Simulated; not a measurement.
## Current across vacuum gaps: V(100) / 4.0 Å vacuum / V(100) and others

The current across several gaps between the same faces, first V(100) / 4.0 Å vacuum / V(100).

Program: an electronic-structure code. Level of theory: plane-wave DFT, PBE, PAW files; density and current solved under bias between two reservoirs (Landauer), atoms on ideal sites; PAW set soft_1. Results are calculated unless marked as measured.

## Step 1: The structure

The cell holds 32 atoms: 32 V. Its edges and angles: a = 3.026 Å, b = 3.026 Å, c = 63.390 Å, α = 90.0°, β = 90.0°, γ = 90.0°. It derives from V. Regions: left lead, 16 atoms (16 V); right lead, 16 atoms (16 V). Vacuum lies along c.

## Step 2: The sweep at 4.0 Å

The density is solved on a 6×6 mesh with one point along the slab's normal, since vacuum closes the cell; the transmission takes a finer 14×14 mesh, because tunnelling weighs small parts of the zone. The current is taken at 300 K, and the energy step of 0.036 eV resolves that Fermi function; the density is filled with the wider smearing of 0.1 eV, which the coarser mesh needs. The outer part of each lead acts as a reservoir.

input.yaml

```yaml
crystal:
  lattice:
    - [3.026, 0.0, 0.0]
    - [0.0, 3.026, 0.0]
    - [0.0, 0.0, 63.39]
  atoms:
    - { symbol: V, position: [0.0, 0.0, 0.1104275122] }
    - { symbol: V, position: [0.5, 0.5, 0.1342956302] }
    - { symbol: V, position: [0.0, 0.0, 0.1581637482] }
    - { symbol: V, position: [0.5, 0.5, 0.1820318662] }
    - { symbol: V, position: [0.0, 0.0, 0.2058999842] }
    - { symbol: V, position: [0.5, 0.5, 0.2297681022] }
    - { symbol: V, position: [0.0, 0.0, 0.2536362202] }
    - { symbol: V, position: [0.5, 0.5, 0.2775043382] }
    - { symbol: V, position: [0.0, 0.0, 0.3013724562] }
    - { symbol: V, position: [0.5, 0.5, 0.3252405742] }
    - { symbol: V, position: [0.0, 0.0, 0.3491086922] }
    - { symbol: V, position: [0.5, 0.5, 0.3729768102] }
    - { symbol: V, position: [0.0, 0.0, 0.3968449282] }
    - { symbol: V, position: [0.5, 0.5, 0.4207130462] }
    - { symbol: V, position: [0.0, 0.0, 0.4445811642] }
    - { symbol: V, position: [0.5, 0.5, 0.4684492822] }
    - { symbol: V, position: [0.5, 0.5, 0.5315507178] }
    - { symbol: V, position: [0.0, 0.0, 0.5554188358] }
    - { symbol: V, position: [0.5, 0.5, 0.5792869538] }
    - { symbol: V, position: [0.0, 0.0, 0.6031550718] }
    - { symbol: V, position: [0.5, 0.5, 0.6270231898] }
    - { symbol: V, position: [0.0, 0.0, 0.6508913078] }
    - { symbol: V, position: [0.5, 0.5, 0.6747594258] }
    - { symbol: V, position: [0.0, 0.0, 0.6986275438] }
    - { symbol: V, position: [0.5, 0.5, 0.7224956618] }
    - { symbol: V, position: [0.0, 0.0, 0.7463637798] }
    - { symbol: V, position: [0.5, 0.5, 0.7702318978] }
    - { symbol: V, position: [0.0, 0.0, 0.7941000158] }
    - { symbol: V, position: [0.5, 0.5, 0.8179681338] }
    - { symbol: V, position: [0.0, 0.0, 0.8418362518] }
    - { symbol: V, position: [0.5, 0.5, 0.8657043698] }
    - { symbol: V, position: [0.0, 0.0, 0.8895724878] }
kpoints:
  mp_grid: { grid: [6, 6, 1] }
hamiltonian:
  xc: pbe
  pseudopotentials: { kind: paw, paw: { folder: soft_1 } }
scf:
  occupations: { method: fermi_dirac, width: 0.1 }
  max_iter: 80
output:
  current_voltage:
    leads: [[7, 9], [23, 25]]
    bias: [0.4, 0.8]
    kmesh: [14, 14]
    de: 0.036
    electrode_ends: [15, 16]
  write_potential: true
  write_density: true
  volumetric_format: npy
  elf: true
```

The run is started by

```
$ dft run input.yaml --threads 4 --pin off --max-ram 15360MiB --backend cpu --events-out ev --progress --plain --runs-dir out
```

Numbers of over 12 decimals in the logs are rounded to 6 here.

What it wrote:

```text
Engine: dft, x86_64-unknown-linux-gnu
Pseudopotentials: kind: paw
Pseudopotential: V, paw, valence charge 13, recommended cutoff 420 eV (normal), soft_1/V.paw
Functional definition: PBE
  parameter kappa = 0.804
  parameter beta = 0.066725
  exchange = pbe_x(kappa = kappa, mu = beta*pi^2/3)
  correlation = pbe_c(beta = beta)
Crystal: 32 atoms, lattice volume = 580.442 Å³
Basis set: ecut = 420 eV, 11179 PW (Γ)
Bands: 250, of which v1, the nominal top of the filled ones, is band 208 counted from 1 (207 counted from 0)
Symmetry: 16 space group operations
Space group: P4/mmm (ITA 123), of the structure as read, at distance tolerance 8.3e-5 Å
k-points: 10 of 36
Non-local potential: V, projectors of the file, l = 0: 3, l = 1: 2, l = 2: 3, l = 3: 1
PAW form: soft (Blöchl's): semilocal exchange-correlation on the pseudo side does not see the compensation charge
PAW one-centre angular grid: V, 590 points (default); XC on 64 Gauss nodes
Initial density: superposition of atomic densities (neutral atoms: chi_scale 0, normalization atom)
Initial wavefunctions: pseudopotential atomic-orbital guess
Functional: x = pbe(κ = 0.804, μ = 0.219515), c = pbe(β = 0.066725)
SCF iter   1: F=—  HF=-93218.399726 eV  |F-HF|=—  |Δ(HF+E_count)|=         —  Δρ=1.11e-1  dr2=1.54e3  ethr=3.10e-3  ⟨swp⟩=8.5  Hψ=10246  notcnv=0
preconditioner: auto → LDOS  [metal: Δε(μ)=0.004 eV  Ē_g=3.411 eV  σ=0.100 eV  W_gap=0.01  n_scr=176 (ndim 8)  ℏωp=19.5 eV  f_vac=0.182  D(μ)=34.44/eV (n_scr^D=386)  β→1.0]
SCF iter   2: F=—  HF=-93254.966438 eV  |F-HF|=—  |Δ(HF+E_count)|=    3.66e1  Δρ=2.69e-1  dr2=7.29e3  ethr=3.10e-3  ⟨swp⟩=17.8  Hψ=27509  notcnv=0  defer=3  recentre
SCF iter   3: F=—  HF=-93198.707233 eV  |F-HF|=—  |Δ(HF+E_count)|=    5.63e1  Δρ=7.66e-2  dr2=4.69e2  ethr=3.10e-3  ⟨swp⟩=16.2  Hψ=15966  notcnv=0  defer=24
SCF iter   4: F=—  HF=-93194.652786 eV  |F-HF|=—  |Δ(HF+E_count)|=    4.05e0  Δρ=2.90e-2  dr2=1.12e2  ethr=3.10e-3  ⟨swp⟩=10.4  Hψ=7962  notcnv=0  defer=24
SCF iter   5: F=—  HF=-93193.446028 eV  |F-HF|=—  |Δ(HF+E_count)|=    1.21e0  Δρ=1.21e-2  dr2=2.72e1  ethr=3.10e-3  ⟨swp⟩=5.7  Hψ=5425  notcnv=0  defer=2
SCF iter   6: F=—  HF=-93192.234227 eV  |F-HF|=—  |Δ(HF+E_count)|=    1.21e0  Δρ=8.86e-3  dr2=6.59e0  ethr=3.10e-3  ⟨swp⟩=3.8  Hψ=3794  notcnv=1
SCF iter   7: F=—  HF=-93192.165194 eV  |F-HF|=—  |Δ(HF+E_count)|=   6.90e-2  Δρ=9.22e-3  dr2=4.79e0  ethr=1.58e-3  ⟨swp⟩=7.5  Hψ=5464  notcnv=0  defer=8
SCF iter   8: F=—  HF=-93192.143130 eV  |F-HF|=—  |Δ(HF+E_count)|=   2.21e-2  Δρ=4.26e-3  dr2=8.35e-1  ethr=1.15e-3  ⟨swp⟩=4.3  Hψ=3247  notcnv=0
SCF iter   9: F=—  HF=-93192.127877 eV  |F-HF|=—  |Δ(HF+E_count)|=   1.53e-2  Δρ=8.06e-4  dr2=5.58e-2  ethr=2.01e-4  ⟨swp⟩=2.0  Hψ=3047  notcnv=0
SCF iter  10: F=—  HF=-93192.125440 eV  |F-HF|=—  |Δ(HF+E_count)|=   2.44e-3  Δρ=3.23e-4  dr2=1.13e-2  ethr=1.34e-5  ⟨swp⟩=2.1  Hψ=3189  notcnv=0
SCF iter  11: F=—  HF=-93192.125198 eV  |F-HF|=—  |Δ(HF+E_count)|=   2.41e-4  Δρ=1.64e-4  dr2=3.96e-3  ethr=2.72e-6  ⟨swp⟩=2.3  Hψ=3208  notcnv=0
SCF iter  12: F=—  HF=-93192.125186 eV  |F-HF|=—  |Δ(HF+E_count)|=   1.25e-5  Δρ=6.12e-5  dr2=4.92e-4  ethr=9.52e-7  ⟨swp⟩=1.9  Hψ=3145  notcnv=0
SCF iter  13: F=—  HF=-93192.125213 eV  |F-HF|=—  |Δ(HF+E_count)|=   2.66e-5  Δρ=2.22e-5  dr2=1.06e-5  ethr=1.18e-7  ⟨swp⟩=2.3  Hψ=3780  notcnv=0
SCF iter  14: F=—  HF=-93192.125929 eV  |F-HF|=—  |Δ(HF+E_count)|=   7.17e-4  Δρ=4.92e-6  dr2=7.36e-7  ethr=2.56e-9  ⟨swp⟩=2.9  Hψ=4181  notcnv=0
SCF iter  15: F=-93192.125930 eV  HF=-93192.125930 eV  |F-HF|=2.38e-8  |Δ(HF+E_count)|=   1.10e-7  Δρ=2.23e-6  dr2=5.10e-8  ethr=2.40e-11  ⟨swp⟩=37.3  Hψ=14823  notcnv=0
SCF 1 converged in 15 iterations: F = -93192.125930 eV  dr2 = 5.10e-8
  greatest PAW one-centre occupation: 1.000 electrons in one spin orbital (limit 2), on the V atom at site 17 (counted from 0), in its partial waves of l = 0
bias +0 V, iteration  1: dr2 2.40e-1 eV, mean Fermi level 11.4903 eV
bias +0 V, iteration  2: dr2 2.37e-3 eV, mean Fermi level 11.4915 eV
bias +0 V, iteration  3: dr2 5.95e-4 eV, mean Fermi level 11.4901 eV
bias +0 V, iteration  4: dr2 6.68e-5 eV, mean Fermi level 11.4909 eV
bias +0 V, iteration  5: dr2 2.79e-5 eV, mean Fermi level 11.4910 eV
bias +0 V, iteration  6: dr2 5.90e-6 eV, mean Fermi level 11.4911 eV
bias +0 V, iteration  7: dr2 1.46e-7 eV, mean Fermi level 11.4911 eV
bias +0 V, iteration  8: dr2 4.52e-8 eV, mean Fermi level 11.4912 eV
bias +0.4 V, iteration  1: dr2 1.84e3 eV, mean Fermi level 11.5069 eV
bias +0.4 V, iteration  2: dr2 2.01e2 eV, mean Fermi level 11.4954 eV
bias +0.4 V, iteration  3: dr2 2.03e1 eV, mean Fermi level 11.4877 eV
bias +0.4 V, iteration  4: dr2 5.24e-2 eV, mean Fermi level 11.4912 eV
bias +0.4 V, iteration  5: dr2 1.98e-3 eV, mean Fermi level 11.4909 eV
bias +0.4 V, iteration  6: dr2 3.97e-4 eV, mean Fermi level 11.4907 eV
bias +0.4 V, iteration  7: dr2 7.77e-5 eV, mean Fermi level 11.4906 eV
bias +0.4 V, iteration  8: dr2 4.33e-6 eV, mean Fermi level 11.4906 eV
bias +0.4 V, iteration  9: dr2 5.56e-7 eV, mean Fermi level 11.4905 eV
bias +0.4 V, iteration 10: dr2 1.22e-7 eV, mean Fermi level 11.4905 eV
bias +0.4 V, iteration 11: dr2 7.48e-8 eV, mean Fermi level 11.4905 eV
bias +0.8 V, iteration  1: dr2 3.40e0 eV, mean Fermi level 11.4849 eV
bias +0.8 V, iteration  2: dr2 8.35e-1 eV, mean Fermi level 11.4847 eV
bias +0.8 V, iteration  3: dr2 1.37e-1 eV, mean Fermi level 11.4837 eV
bias +0.8 V, iteration  4: dr2 1.15e-2 eV, mean Fermi level 11.4850 eV
bias +0.8 V, iteration  5: dr2 3.90e-4 eV, mean Fermi level 11.4846 eV
bias +0.8 V, iteration  6: dr2 6.42e-4 eV, mean Fermi level 11.4843 eV
bias +0.8 V, iteration  7: dr2 1.82e-5 eV, mean Fermi level 11.4845 eV
bias +0.8 V, iteration  8: dr2 3.01e-6 eV, mean Fermi level 11.4845 eV
bias +0.8 V, iteration  9: dr2 8.36e-7 eV, mean Fermi level 11.4845 eV
bias +0.8 V, iteration 10: dr2 5.90e-7 eV, mean Fermi level 11.4844 eV
bias +0.8 V, iteration 11: dr2 4.36e-8 eV, mean Fermi level 11.4844 eV
transmission: 108 of 1008 steps passed
transmission: 204 of 1008 steps passed
[...]
transmission: 1008 of 1008 steps passed
WARN: The output density's exchange-correlation potential varies sharply where the density is thin. Do not read a vacuum level from v_tot or v_xc, or from such a field of the output density. On a cell that repeats whose density bears no net charge and no dipole along the vacuum's axis use v_es (v_loc + v_h of the components); under efield.dipole_correction with no amplitude use v_es + v_field, which holds any externa [...]
SCF converged after 15 iterations
Free energy (F): -93192.125930 eV
Harris-Foulkes:  -93192.125930 eV  (|F-HF|=2.38e-8)
Internal energy: -93190.292665 eV  (E = F + TS)
E sigma→0 (E₀):  -93191.209297 eV
Entropy (-TS):   -1.833265 eV (-57.290 meV/atom)
Fermi energy:    11.486960 eV
--- Per-component energies (eV) ---
  E_band       = -6755.478628
  E_kinetic    = 9422.791506
  E_local      = -622847.415402  (includes V_loc(G=0)·N_el)
  E_nonlocal   = 2602.534222
  E_hartree    = 307736.934258
  E_xc         = -3666.747103
  E_vxc        = -4637.285716  (∫ρ·V_xc dr)
  E_paw        = -36002.715877  (= ΣΔE_a)
  E_vpaw       = -6770.080109  (= ΣTr[D̂ρ^β])
  E_aug_tail   = 0.031866  (compensation charges beyond the density's cutoff)
  E_ewald      = 249564.293864
  E_smearing   = -1.833265  (= −TS)
  E_closure    = 0.000000  (closes the sum)
  Σ components = -93192.125930   (vs F -93192.125930, Δ=0.00e0)
--- Band table (eV; the first three rows and the last of 10) ---
  k-point 0: bands = [... 204 lower, 11.8891, 11.9018, 11.9018, 11.9037, 11.9037, 11.9276, 11.9277, 12.0014, ... 38 higher]
  k-point 1: bands = [... 204 lower, 11.6620, 11.7323, 11.7572, 11.7824, 11.7997, 11.8016, 11.8299, 11.8337, ... 38 higher]
  k-point 2: bands = [... 204 lower, 11.5725, 11.5925, 11.6784, 11.6973, 11.7060, 11.7071, 11.7092, 11.7112, ... 38 higher]
  k-point 9: bands = [... 204 lower, 11.3730, 11.3730, 11.3883, 11.3883, 11.7988, 11.7988, 11.8170, 11.8170, ... 38 higher]
--- Current–voltage curve ---
  leads      : [7, 9] from 7.00 to 29.69 and [23, 25] from 33.70 to 56.39 Å, reservoirs outside 21.44 and 41.95
  electrodes : end at 29.69 and 33.70 Å
  density    : 491 bands, filled at a thermal energy of 1.000e-1 eV; current at 300 K
  bias (V)   current (A)   every other point   every other energy   edges, levels   drop (V)   electrons moved   misfit (meV)   iterations
        +0      0.0000e0            0.0000e0             0.0000e0        0.0000e0     +0.000            0.00e0           36.1   8
      +0.4     8.7472e-6           7.4821e-6            8.7461e-6       7.7813e-8     +0.370           2.31e-3           40.9   11
      +0.8     1.0868e-5           7.7633e-6            1.0952e-5       1.5303e-7     +0.754           9.09e-4           39.6   11
  At 0 V the conductance is 2.9192e-5 S, 3.1881e14 S/m².
```

Run time: 12 min. Hardware: 4 threads of Intel Xeon Platinum 8488C (Sapphire Rapids), shared host; peak memory 8.4 GiB; 47 min of CPU time.

This run has no spin polarisation, although V can carry a moment.

Numbers from this step:

```yaml
free_energy: -93192.1259 eV
energy_at_zero_smearing: -93191.2093 eV
fermi_energy: 11.49 eV
conductance_at_0_v: 3.19e14 S/m²
conductance_at_0_v_per_cell: 0.3768 G₀
current_at_0p4_v: 8.75e-6 A
voltage_drop_at_0p4_v: 0.3700 V
current_at_0p8_v: 1.09e-5 A
voltage_drop_at_0p8_v: 0.7544 V
cell_area: 9.157 Å²
i_v_at_the_lowest_positive_bias_per_cell: 0.2822 G₀
```

Cell area 9.157 Å². Current through one cell, I against bias:

```csv
bias (V),"current through one cell, I (μA)"
0.000,0
0.400,8.75
0.800,10.9
```

Curves for up to five of the biases; the window between the two Fermi levels is ±V/2. The transmission per spin, zone mean by energy, zero at the mean Fermi level; read off at these points:

```csv
energy (eV),0 V,0.4 V,0.8 V
-0.684,-,-,0.151
-0.648,-,-,0.141
-0.612,-,-,0.187
-0.576,-,-,0.166
-0.540,-,-,0.138
-0.504,-,-,0.160
-0.468,-,0.158,0.140
-0.432,-,0.148,0.153
-0.396,-,0.128,0.204
-0.360,-,0.162,0.194
-0.324,-,0.174,0.184
-0.288,0.231,0.150,0.172
-0.252,0.246,0.162,0.163
-0.216,0.296,0.182,0.107
-0.180,0.289,0.191,0.127
-0.144,0.293,0.167,0.120
-0.108,0.314,0.219,0.114
-0.072,0.368,0.243,0.117
-0.036,0.368,0.281,0.121
0.000,0.372,0.283,0.123
0.036,0.388,0.349,0.107
0.072,0.407,0.366,0.220
0.108,0.433,0.363,0.235
0.144,0.402,0.359,0.245
0.180,0.385,0.333,0.215
0.216,0.340,0.281,0.216
0.252,0.371,0.231,0.225
0.288,0.398,0.213,0.221
0.324,-,0.192,0.233
0.360,-,0.180,0.190
0.396,-,0.183,0.187
0.432,-,0.182,0.165
0.468,-,0.198,0.160
0.504,-,-,0.165
0.540,-,-,0.171
0.576,-,-,0.196
0.612,-,-,0.187
0.648,-,-,0.175
0.684,-,-,0.168
```

Table of open channels of the leads at 0 V, zone mean by energy, zero at the Fermi level:

```csv
energy (eV),channels left,channels right
-0.288,2.65,2.65
-0.252,2.83,2.83
-0.216,2.93,2.93
-0.180,2.81,2.81
-0.144,2.81,2.81
-0.108,2.73,2.73
-0.072,2.65,2.65
-0.036,2.55,2.55
0.000,2.42,2.42
0.036,2.34,2.34
0.072,2.30,2.30
0.108,2.28,2.28
0.144,2.12,2.12
0.180,2.08,2.08
0.216,1.91,1.91
0.252,1.83,1.83
0.288,1.69,1.69
```

Table of Hartree potential energy less that at 0 V, planar mean by z:

```csv
z (Å),0.4 V (eV),0.8 V (eV)
2,0.0842,0.165
4,0.165,0.326
6,0.204,0.403
8,0.199,0.393
10,0.199,0.393
12,0.199,0.392
14,0.197,0.390
16,0.195,0.387
18,0.189,0.376
20,0.187,0.371
22,0.181,0.365
24,0.177,0.354
26,0.171,0.350
28,0.139,0.301
30,0.127,0.305
32,0.0286,0.108
34,-0.136,-0.228
36,-0.171,-0.349
38,-0.189,-0.395
40,-0.182,-0.388
42,-0.190,-0.393
44,-0.195,-0.401
46,-0.193,-0.397
48,-0.197,-0.402
50,-0.200,-0.405
52,-0.200,-0.406
54,-0.201,-0.407
56,-0.200,-0.406
58,-0.204,-0.414
60,-0.142,-0.289
62,-0.0587,-0.121
```

Electrostatic potential energy in the ca plane at fractional y = 0.000, with atoms of V within 0.2 Å of it. With pseudopotentials it is smooth inside the atoms' cores, unlike the true potential.

Ten even steps from '0' (-29 eV) to '9' (15 eV), each cell a mean:
```
79961000589820003898400017996100058999999999
89985114799862127999731258998411378999999999
99998778999988789999987789999877889999999999
99999999999999999999999999999999999999999999
99999889999999899999998899999988899999999999
99987446899985458999864579998744689999999999
89972001699840005898610037997200168999999999
69960000489710002898300016995000048999999999
```
Columns run along c (16.0 Å, from fractional 0.72 to 0.97 of the cell; values clipped at the 3rd and 97th percentile), rows up along a (3.0 Å). Atoms in or near the plane, at fractional coordinates: V at (0.75, 0.00), V at (0.79, 0.00), V at (0.84, 0.00), V at (0.89, 0.00).

Valence density in the ca plane at fractional y = 0.000, with atoms of V within 0.2 Å of it. It is the smooth field of the valence electrons, not physical close to the nuclei.

Ten steps, logarithmic in the rise over the least value, from '0' (0 e/Å³) to '9' (15 e/Å³), each cell a mean:
```
22236997322258984222479862223699731000000000
22223564222235653222246532222466410000000000
22222222222222222222222222222222110000000000
22222222222222222222222222222221100000000000
22222222222222222222222222222221100000000000
22222343222223432222234322222234210000000000
22225786322247873222368752222578620000000000
22237997422269985222489962223799731000000000
```
Columns run along c (16.0 Å, from fractional 0.72 to 0.97 of the cell), rows up along a (3.0 Å). Atoms in or near the plane, at fractional coordinates: V at (0.75, 0.00), V at (0.79, 0.00), V at (0.84, 0.00), V at (0.89, 0.00).

ELF in the ca plane at fractional y = 0.000, with atoms of V within 0.2 Å of it. It is the smooth field of the valence electrons, not physical close to the nuclei.

Values, 5 rows by 16 columns, each cell a mean:
```
0.33 0.36 0.56 0.33 0.35 0.57 0.33 0.34 0.58 0.32 0.36 0.61 0.12 0.07 0.02 0.00
0.46 0.32 0.23 0.46 0.32 0.23 0.46 0.34 0.22 0.44 0.38 0.21 0.14 0.11 0.02 0.00
0.47 0.46 0.38 0.47 0.46 0.38 0.48 0.48 0.37 0.46 0.52 0.29 0.23 0.13 0.03 0.00
0.44 0.29 0.28 0.43 0.29 0.28 0.42 0.30 0.28 0.41 0.34 0.30 0.11 0.09 0.02 0.00
0.29 0.39 0.62 0.29 0.38 0.63 0.30 0.36 0.64 0.29 0.39 0.67 0.14 0.06 0.02 0.00
```
Columns run along c (16.0 Å, from fractional 0.72 to 0.97 of the cell), rows up along a (3.0 Å). Atoms in or near the plane, at fractional coordinates: V at (0.75, 0.00), V at (0.79, 0.00), V at (0.84, 0.00), V at (0.89, 0.00).

I/V at 0.4 V is 0.2822 G0 per cell. The conductance at 0 V is 1.3 times that: the 0 V transmission averaged over ±0.2 eV is 0.37; the step from there to 0.28 is the change of the transmission under bias.

By hand: at 0.8 V the transmission averages 0.176 per spin between −V/2 and V/2, so I ≈ G0 T V = 7.748×10⁻⁵ S × 0.176 × 0.8 V = 1.1e-5 A, against 1.1e-5 A from the program's sum.

[end of part 1 of 2]

[Logs are printed without paths, hosts, clocks, repeated set-up lines and the standing remarks that a program may print on its own settings, such as how far it seeks lower states.]

[Hosts, paths, dates, database ids (printed as entryN), source tags and the programs' standing remarks are cut or masked in the printed files.]
